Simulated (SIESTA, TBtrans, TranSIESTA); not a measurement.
## Transport through H2 in line between two Sn chains

Aim: how much does the transmission of H2 in line between two Sn chains hang on the level of theory, and what does each level cost? The current runs along the third cell vector; the first and last atoms are layers of the leads.

Main program and level: SIESTA 5.4.2, TranSIESTA 5.4.2 and TBtrans 5.4.2; PBE, numerical atomic orbitals (DZP), PseudoDojo norm-conserving files converted to PSML; other levels are named step by step, in the first sound run; inputs show where later runs differ.

Most raw output is cut from this account.

## (1) Starting point

The cell holds 12 atoms: 10 Sn and 2 H. Cell: a = 9.000 Å, b = 9.000 Å, c = 28.827 Å, α = 90.0°, β = 90.0°, γ = 90.0°. Regions: left electrode layer, 3 atoms (3 Sn); scattering region, 6 atoms (4 Sn and 2 H); right electrode layer, 3 atoms (3 Sn). Vacuum lies along a and b. The structure's axis is c.

Structure file:

```cif
data_structure
_symmetry_space_group_name_H-M 'P 1'
_symmetry_Int_Tables_number 1
_cell_length_a 9.0000
_cell_length_b 9.0000
_cell_length_c 28.8268
_cell_angle_alpha 90.000
_cell_angle_beta 90.000
_cell_angle_gamma 90.000
_cell_volume 2334.97
loop_
_atom_site_label
_atom_site_type_symbol
_atom_site_fract_x
_atom_site_fract_y
_atom_site_fract_z
_atom_site_occupancy
Sn1 Sn 0.50000 0.50000 0.04770 1
Sn2 Sn 0.50000 0.50000 0.14310 1
Sn3 Sn 0.50000 0.50000 0.23849 1
Sn4 Sn 0.50000 0.50000 0.33389 1
Sn5 Sn 0.50000 0.50000 0.42929 1
H6 H 0.50000 0.50000 0.48526 1
H7 H 0.50000 0.50000 0.51474 1
Sn8 Sn 0.50000 0.50000 0.57071 1
Sn9 Sn 0.50000 0.50000 0.66611 1
Sn10 Sn 0.50000 0.50000 0.76151 1
Sn11 Sn 0.50000 0.50000 0.85690 1
Sn12 Sn 0.50000 0.50000 0.95230 1
```

## (2) The electrode

First the electrode alone: a periodic run of one principal layer, saved for the self-energies. Its Fermi level is the reference for all that follows.

ELEC.fdf

```
SystemLabel ELEC
NumberOfAtoms 3
NumberOfSpecies 2
%block ChemicalSpeciesLabel
  1 50 Sn
  2 1 H
%endblock ChemicalSpeciesLabel
LatticeConstant 1.0 Ang
%block LatticeVectors
  9.000000 0.000000 0.000000
  0.000000 9.000000 0.000000
  0.000000 0.000000 8.250000
%endblock LatticeVectors
AtomicCoordinatesFormat Ang
%block AtomicCoordinatesAndAtomicSpecies
  4.500000 4.500000 1.375000 1
  4.500000 4.500000 4.125000 1
  4.500000 4.500000 6.875000 1
%endblock AtomicCoordinatesAndAtomicSpecies
XC.Functional GGA
XC.Authors PBE
PAO.BasisSize DZP
PAO.EnergyShift 0.01 Ry
PAO.SplitNorm 0.15
Mesh.Cutoff 250 Ry
ElectronicTemperature 300 K
Spin non-polarized
MaxSCFIterations 200
SCF.MustConverge true
SCF.DM.Tolerance 0.0001
SCF.H.Tolerance 0.001 eV
SCF.Mixer.Method Pulay
SCF.Mixer.Weight 0.1
SCF.Mixer.History 10
WriteMullikenPop 1
%block kgrid.MonkhorstPack
  1 0 0 0.0
  0 1 0 0.0
  0 0 38 0.0
%endblock kgrid.MonkhorstPack
Diag.ParallelOverK true
TS.HS.Save true
```

Launch:

```console
OMP_NUM_THREADS=1 mpirun -n 2 siesta ELEC.fdf > dzp.lead.out
```

The job ended after 4.9 s (2 MPI ranks of Arm Neoverse V1, shared host; peak memory 0.44 GiB).

This step gave:

| Item | Value |
| --- | --- |
| free energy | -6425.5699 eV |
| Fermi energy | -4.067 eV |
| orbitals | 54 |
| largest coupling past the next principal layer | 0 eV |

SIESTA lists orbital radii in bohr. The longest on the lead's atoms, 7.45 bohr, is 3.94 Å, so two such orbitals overlap up to 7.88 Å; the nearest atoms of layers two apart are 11.00 Å apart. The projectors of the pseudopotentials let the Hamiltonian reach a little farther than the overlap.

The open system couples each principal layer to its neighbours alone. The stored Hamiltonian has no element past the next layer.

## (3) Self-consistent junction, 0 V, case PBE, DZP

This step: PBE, numerical atomic orbitals (DZP), PseudoDojo norm-conserving files converted to PSML; open system by non-equilibrium Green functions (TranSIESTA 5.4.2).

The scattering region is made self-consistent with the leads attached; the density comes from a contour in the complex plane, and the charge is free to flow in or out.

DEV.fdf

```
SystemLabel DEV
NumberOfAtoms 12
NumberOfSpecies 2
%block ChemicalSpeciesLabel
  1 50 Sn
  2 1 H
%endblock ChemicalSpeciesLabel
LatticeConstant 1.0 Ang
%block LatticeVectors
  9.000000 0.000000 0.000000
  0.000000 9.000000 0.000000
  0.000000 0.000000 28.826800
%endblock LatticeVectors
AtomicCoordinatesFormat Ang
%block AtomicCoordinatesAndAtomicSpecies
  4.500000 4.500000 1.375000 1
  4.500000 4.500000 4.125000 1
  4.500000 4.500000 6.875000 1
  4.500000 4.500000 9.625000 1
  4.500000 4.500000 12.375000 1
  4.500000 4.500000 13.988400 2
  4.500000 4.500000 14.838400 2
  4.500000 4.500000 16.451800 1
  4.500000 4.500000 19.201800 1
  4.500000 4.500000 21.951800 1
  4.500000 4.500000 24.701800 1
  4.500000 4.500000 27.451800 1
%endblock AtomicCoordinatesAndAtomicSpecies
XC.Functional GGA
XC.Authors PBE
PAO.BasisSize DZP
PAO.EnergyShift 0.01 Ry
PAO.SplitNorm 0.15
Mesh.Cutoff 250 Ry
ElectronicTemperature 300 K
Spin non-polarized
MaxSCFIterations 200
SCF.MustConverge true
SCF.DM.Tolerance 0.002
SCF.H.Tolerance 0.03 eV
TS.SCF.DM.Tolerance 0.0001
TS.SCF.H.Tolerance 2.205e-04 Ry
SCF.Mixer.Method Pulay
SCF.Mixer.Weight 0.1
SCF.Mixer.History 10
WriteMullikenPop 1
%block kgrid.MonkhorstPack
  1 0 0 0.0
  0 1 0 0.0
  0 0 6 0.0
%endblock kgrid.MonkhorstPack
%block TS.Elecs
  Left
  Right
%endblock TS.Elecs
%block TS.Elec.Left
  HS ELEC.TSHS
  chemical-potential Left
  semi-inf-direction -A3
  electrode-position 1
  bulk true
  Eta 0.0001 eV
  Out-of-core true
  tbt.Out-of-core false
%endblock TS.Elec.Left
%block TS.Elec.Right
  HS ELEC.TSHS
  chemical-potential Right
  semi-inf-direction +A3
  electrode-position end -1
  bulk true
  Eta 0.0001 eV
  Out-of-core true
  tbt.Out-of-core false
%endblock TS.Elec.Right
%block TS.ChemPots
  Left
  Right
%endblock TS.ChemPots
%block TS.ChemPot.Left
  mu V/2
  contour.eq
    begin
      C-Left
      T-Left
    end
%endblock TS.ChemPot.Left
%block TS.Contour.C-Left
  part circle
  from -50.0 eV + V/2 to -10 kT + V/2
  points 25
  method g-legendre
%endblock TS.Contour.C-Left
%block TS.Contour.T-Left
  part tail
  from prev to inf
  points 10
  method g-fermi
%endblock TS.Contour.T-Left
%block TS.ChemPot.Right
  mu -V/2
  contour.eq
    begin
      C-Right
      T-Right
    end
%endblock TS.ChemPot.Right
%block TS.Contour.C-Right
  part circle
  from -50.0 eV - V/2 to -10 kT - V/2
  points 25
  method g-legendre
%endblock TS.Contour.C-Right
%block TS.Contour.T-Right
  part tail
  from prev to inf
  points 10
  method g-fermi
%endblock TS.Contour.T-Right
TS.Elecs.Neglect.Principal true
TS.Contours.Eq.Pole 2.5 eV
%block TS.Contours.nEq
  neq
%endblock TS.Contours.nEq
%block TS.Contour.nEq.neq
  part line
  from -|V|/2 - 5 kT to |V|/2 + 5 kT
  delta 0.02 eV
  method mid-rule
%endblock TS.Contour.nEq.neq
SaveElectrostaticPotential true
DM.UseSaveDM true
SolutionMethod transiesta
TS.Voltage 0 eV
TS.SCF.dQ.Converge false
TS.Contours.nEq.Eta 0.005 eV
```

Launch:

```console
OMP_NUM_THREADS=1 mpirun -n 2 siesta DEV.fdf > dzp.scf0.out
```

Wall time 36 s (2 MPI ranks); peak memory 0.72 GiB.

Numbers from this step:

| Property | Result |
| --- | --- |
| orbitals | 190 |
| excess charge of the open region | 0.0086 e |

The open region is not held to a fixed charge; it ends 0.0086 electron over neutrality, which is small. The largest force on an atom between the electrode layers and over 3 Å from them is 4.5 eV/Å, so this geometry lies far from its minimum at this level.

## (4) Transmission at zero bias, case PBE, DZP

This step: PBE, numerical atomic orbitals (DZP), PseudoDojo norm-conserving files converted to PSML; open system by non-equilibrium Green functions (TBtrans 5.4.2).

T(E) comes from the Green function of the saved Hamiltonian with both leads attached, energy by energy.

TBT.fdf

```
TS.Voltage 0 eV
%block TBT.k
  1 0 0 0.0
  0 1 0 0.0
  0 0 1 0.0
%endblock TBT.k
%block TBT.Contour.line
  from -2.0125 eV to 2.0125 eV
  delta 0.025 eV
  method mid-rule
%endblock TBT.Contour.line
TBT.T.Bulk true
TBT.DOS.Gf true
TBT.T.Eig 3
TBT.Elecs.Eta 0.0001 eV
TBT.DOS.A true
TBT.Current.Orb true
%include DEV.fdf
```

Launch:

```console
OMP_NUM_THREADS=1 mpirun -n 2 tbtrans TBT.fdf > dzp.tbt0.out
```

It took 2.3 s on 2 MPI ranks; peak memory 0.21 GiB.

Numbers from this step:

- transmission at the Fermi level: 1.875
- open channels of the lead: 2.999
- conductance: 1.873 G₀
- thermopower: 1.489 μV/K

One spin. Table of transmission by energy, zero at the Fermi level:

energy (eV), transmission and a bar from the least value:
```
   -2.000       1.00 
   -1.900       1.00 
   -1.800       1.00 
   -1.700       1.00 
   -1.600       1.00 
   -1.500       1.00 
   -1.400       1.00 
   -1.300       1.00 
   -1.200       1.00 
   -1.100       1.00 
   -1.000       1.00 
   -0.900       1.00 
   -0.800       1.00 
   -0.700       1.13 ####
   -0.600       1.32 ###########
   -0.500       1.55 ##################
   -0.400       1.74 ########################
   -0.300       1.86 ############################
   -0.200       1.91 ##############################
   -0.150       1.91 ##############################
   -0.100       1.91 ##############################
    0.000       1.88 #############################
    0.100       1.83 ###########################
    0.200       1.78 ##########################
    0.300       1.73 ########################
    0.400       1.68 #######################
    0.500       1.64 #####################
    0.600       1.61 ####################
    0.700       1.58 ###################
    0.800       1.56 ##################
    0.900       1.54 ##################
    1.000       1.52 #################
    1.100       1.51 #################
    1.200       1.50 #################
    1.300       1.49 ################
    1.400       1.49 ################
    1.500       1.49 ################
    1.600       1.48 ################
    1.700       1.48 ################
    1.800       1.48 ################
    1.900       1.48 ################
    2.000       1.48 ################
```

Mulliken DOS an atom, one spin over height of the atomic layer and energy from the Fermi level.

Ten even steps from '_' (0.02 states/eV) to '@' (1.22 states/eV), each cell a mean:
```
==::____::==
==::____::==
----____----
----____----
::--____--::
::==____==::
..==____==..
..++____++..
..++____++..
..**____**..
::##____##::
==%%____%%==
**@@____@@**
@@@@____@@@@
@@##____##@@
::..____..::
____________
____________
____________
____________
____________
____________
```
Columns: height of the atomic layer (Å) from 9.62 to 19.2 (not evenly spaced); rows upwards: energy from the Fermi level (eV) from -2 to 2.

One spin. Table of open channels of the lead by energy, zero at the Fermi level:

energy (eV), open channels of the lead and a bar from the least value:
```
   -2.000       1.00 
   -1.900       1.00 
   -1.800       1.00 
   -1.700       1.00 
   -1.600       1.00 
   -1.500       1.00 
   -1.400       1.00 
   -1.300       1.00 
   -1.200       1.00 
   -1.100       1.00 
   -1.000       1.00 
   -0.900       1.00 
   -0.800       2.99 ##############################
   -0.700       3.00 ##############################
   -0.600       3.00 ##############################
   -0.500       3.00 ##############################
   -0.400       3.00 ##############################
   -0.300       3.00 ##############################
   -0.200       3.00 ##############################
   -0.100       3.00 ##############################
    0.000       3.00 ##############################
    0.100       3.00 ##############################
    0.200       3.00 ##############################
    0.300       3.00 ##############################
    0.400       3.00 ##############################
    0.500       3.00 ##############################
    0.600       3.00 ##############################
    0.700       3.00 ##############################
    0.800       3.00 ##############################
    0.900       3.00 ##############################
    1.000       3.00 ##############################
    1.100       3.00 ##############################
    1.200       3.00 ##############################
    1.300       3.00 ##############################
    1.400       3.00 ##############################
    1.500       3.00 ##############################
    1.600       3.00 ##############################
    1.700       3.00 ##############################
    1.800       3.00 ##############################
    1.900       3.00 ##############################
    2.000       3.00 ##############################
```

One spin; device region. Table of density of states, device by energy, zero at the Fermi level; read off at these points:

energy (eV), density of states, device (states/eV) and a bar:
```
     -2.0       0.35 
     -1.9       0.35 
     -1.8       0.34 
     -1.7       0.34 
     -1.6       0.34 
     -1.5       0.34 
     -1.4       0.33 
     -1.3       0.33 
     -1.2       0.33 
     -1.1       0.33 
     -1.0       0.33 
     -0.9       0.32 
     -0.8       1.17 #####
     -0.7       3.74 ######################
     -0.6       4.76 ############################
     -0.5       5.00 ##############################
     -0.4       4.74 ############################
     -0.3       4.26 #########################
     -0.2       3.76 ######################
     -0.1       3.29 ###################
      0.0       2.88 ################
      0.1       2.54 ##############
      0.2       2.27 ############
      0.3       2.05 ###########
      0.4       1.89 ##########
      0.5       1.77 #########
      0.6       1.69 #########
      0.7       1.64 ########
      0.8       1.61 ########
      0.9       1.61 ########
      1.0       1.62 ########
      1.1       1.64 ########
      1.2       1.67 #########
      1.3       1.71 #########
      1.4       1.76 #########
      1.5       1.80 #########
      1.6       1.85 ##########
      1.7       1.89 ##########
      1.8       1.94 ##########
      1.9       1.97 ###########
      2.0       2.01 ###########
```

The eigenchannel transmission by energy, zero at the Fermi level:

```csv
energy (eV),channel 1,channel 2,channel 3
-2.000,0.995,3.4e-11,7.3e-13
-1.900,0.997,3.4e-11,7.1e-13
-1.800,0.998,3.4e-11,6.8e-13
-1.700,0.999,3.4e-11,6.4e-13
-1.600,1.000,3.3e-11,6.0e-13
-1.500,1.000,3.3e-11,5.4e-13
-1.400,1.000,3.3e-11,4.9e-13
-1.300,1.000,3.3e-11,4.3e-13
-1.200,1.000,3.2e-11,5.6e-13
-1.100,1.000,3.2e-11,2.8e-12
-1.000,1.000,3.2e-11,1.7e-11
-0.900,0.999,2.1e-10,2.1e-10
-0.800,0.999,0.00252,0.00252
-0.700,0.999,0.0631,0.0631
-0.600,0.999,0.163,0.163
-0.500,0.998,0.277,0.277
-0.400,0.998,0.372,0.372
-0.300,0.998,0.430,0.430
-0.200,0.998,0.454,0.454
-0.100,0.997,0.454,0.454
0.000,0.997,0.439,0.439
0.100,0.997,0.416,0.416
0.200,0.997,0.391,0.391
0.300,0.996,0.366,0.366
0.400,0.996,0.344,0.344
0.500,0.996,0.323,0.323
0.600,0.996,0.306,0.306
0.700,0.996,0.292,0.292
0.800,0.996,0.280,0.280
0.900,0.995,0.270,0.270
1.000,0.995,0.263,0.263
1.100,0.995,0.257,0.257
1.200,0.995,0.252,0.252
1.300,0.995,0.249,0.249
1.400,0.995,0.247,0.247
1.500,0.995,0.245,0.245
1.600,0.995,0.244,0.244
1.700,0.995,0.243,0.243
1.800,0.995,0.243,0.243
1.900,0.995,0.242,0.242
2.000,0.996,0.241,0.241
```

The conductance is 1.87 G0. The largest eigenchannels at the Fermi level pass 1.00, 0.44 and 0.44. By hand: With G0 = 2e²/h = 77.48 µS, G = 1.87 × 77.48 µS = 145 µS, a resistance of 6.89 kΩ. Mott's formula S = −(π²k²T/3e) d ln T/dE has the factor 7.33 µV/K × eV at 300 K; T(−0.05 eV) = 1.893 and T(+0.05 eV) = 1.854 give a slope of -0.211 per eV and S ≈ 1.55 µV/K, against 1.49 from the full integral. The shot noise follows from the channels: F = ΣT(1 − T)/ΣT = 0.495 / 1.88 = 0.26.

## (5) The junction at zero bias, case periodic cell

This step: PBE, numerical atomic orbitals (DZP), PseudoDojo norm-conserving files converted to PSML; periodic run of the junction (SIESTA 5.4.2).

Changed here: periodic cell. A periodic run needs no contour and no self-energies in its cycle; at zero bias it agrees with the open one where the leads screen well.

Changes to DEV.fdf since step 3:

```diff
@@ -38,6 +38,4 @@
 SCF.MustConverge true
-SCF.DM.Tolerance 0.002
-SCF.H.Tolerance 0.03 eV
-TS.SCF.DM.Tolerance 0.0001
-TS.SCF.H.Tolerance 2.205e-04 Ry
+SCF.DM.Tolerance 0.0001
+SCF.H.Tolerance 0.001 eV
 SCF.Mixer.Method Pulay
@@ -132,5 +130,3 @@
 DM.UseSaveDM true
-SolutionMethod transiesta
-TS.Voltage 0 eV
-TS.SCF.dQ.Converge false
-TS.Contours.nEq.Eta 0.005 eV
+SolutionMethod diagon
+TS.HS.Save true
```

Launch:

```console
OMP_NUM_THREADS=1 mpirun -n 2 siesta DEV.fdf > periodic.scf0.out
```

Elapsed: 23 s, on 2 MPI ranks; peak memory 0.71 GiB.

Counted from each run's Fermi level, the end layer's on-site energies lie 0.012 eV from those of the bulk electrode, a small step on average. The largest force on an atom between the electrode layers is 4.6 eV/Å, so this geometry lies far from its minimum at this level.

## (6) Transmission at zero bias, case periodic cell

This step: PBE, numerical atomic orbitals (DZP), PseudoDojo norm-conserving files converted to PSML; Hamiltonian of the periodic cell between leads' self-energies (TBtrans 5.4.2).

Changes to TBT.fdf since step 4:

```diff
@@ -1,2 +1,3 @@
 TS.Voltage 0 eV
+TBT.HS DEV.TSHS
 %block TBT.k
```

Launch:

```console
OMP_NUM_THREADS=1 mpirun -n 2 tbtrans TBT.fdf > periodic.tbt0.out
```

Elapsed: 2.3 s, on 2 MPI ranks; peak memory 0.22 GiB.

One spin. Transmission against energy, zero at the Fermi level:

energy (eV), transmission and a bar from the least value:
```
   -2.000       1.00 
   -1.900       1.00 
   -1.800       1.00 
   -1.700       1.00 
   -1.600       1.00 
   -1.500       1.00 
   -1.400       1.00 
   -1.300       1.00 
   -1.200       1.00 
   -1.100       1.00 
   -1.000       1.00 
   -0.900       1.00 
   -0.800       1.00 
   -0.700       1.12 ####
   -0.600       1.30 ##########
   -0.500       1.50 #################
   -0.400       1.68 #######################
   -0.300       1.81 ###########################
   -0.200       1.87 #############################
   -0.100       1.89 ##############################
    0.000       1.88 ##############################
    0.100       1.85 ############################
    0.200       1.80 ###########################
    0.300       1.76 #########################
    0.400       1.71 ########################
    0.500       1.67 #######################
    0.600       1.63 #####################
    0.700       1.60 ####################
    0.800       1.57 ###################
    0.900       1.55 ###################
    1.000       1.53 ##################
    1.100       1.52 #################
    1.200       1.51 #################
    1.300       1.50 #################
    1.400       1.49 #################
    1.500       1.49 ################
    1.600       1.48 ################
    1.700       1.48 ################
    1.800       1.48 ################
    1.900       1.48 ################
    2.000       1.48 ################
```

The conductance is 1.88 G0, within 0.5 % of that of the case PBE, DZP. The largest eigenchannels at the Fermi level pass 1.00, 0.44 and 0.44.

## (7) The junction at zero bias, case basis TZP

This step: PBE, numerical atomic orbitals (TZP), PseudoDojo norm-conserving files converted to PSML; open system by non-equilibrium Green functions (TranSIESTA 5.4.2).

Changed here: basis TZP. A smaller basis is cheaper as a rule and a larger one more complete; the conductance shows what that is worth. The electrode was run again at this level first.

Changes to DEV.fdf since step 5:

```diff
@@ -30,3 +30,3 @@
 XC.Authors PBE
-PAO.BasisSize DZP
+PAO.BasisSize TZP
 PAO.EnergyShift 0.01 Ry
@@ -38,4 +38,6 @@
 SCF.MustConverge true
-SCF.DM.Tolerance 0.0001
-SCF.H.Tolerance 0.001 eV
+SCF.DM.Tolerance 0.002
+SCF.H.Tolerance 0.03 eV
+TS.SCF.DM.Tolerance 0.0001
+TS.SCF.H.Tolerance 2.205e-04 Ry
 SCF.Mixer.Method Pulay
@@ -130,3 +132,5 @@
 DM.UseSaveDM true
-SolutionMethod diagon
-TS.HS.Save true
+SolutionMethod transiesta
+TS.Voltage 0 eV
+TS.SCF.dQ.Converge false
+TS.Contours.nEq.Eta 0.005 eV
```

Launch:

```console
OMP_NUM_THREADS=1 mpirun -n 2 siesta DEV.fdf > tzp.scf0.out
```

Wall time 39 s (2 MPI ranks); peak memory 0.76 GiB.

The open region is not held to a fixed charge; it ends 0.0093 electron over neutrality, which is small. The largest force on an atom between the electrode layers and over 3 Å from them is 4.5 eV/Å, so this geometry lies far from its minimum at this level.

[end of part 1 of 2]

[Logs are printed without paths, hosts, clocks, repeated set-up lines and the standing remarks that a program may print on its own settings, such as how far it seeks lower states.]

[Hosts, paths, dates, database ids (printed as entryN), source tags and the programs' standing remarks are cut or masked in the printed files.]
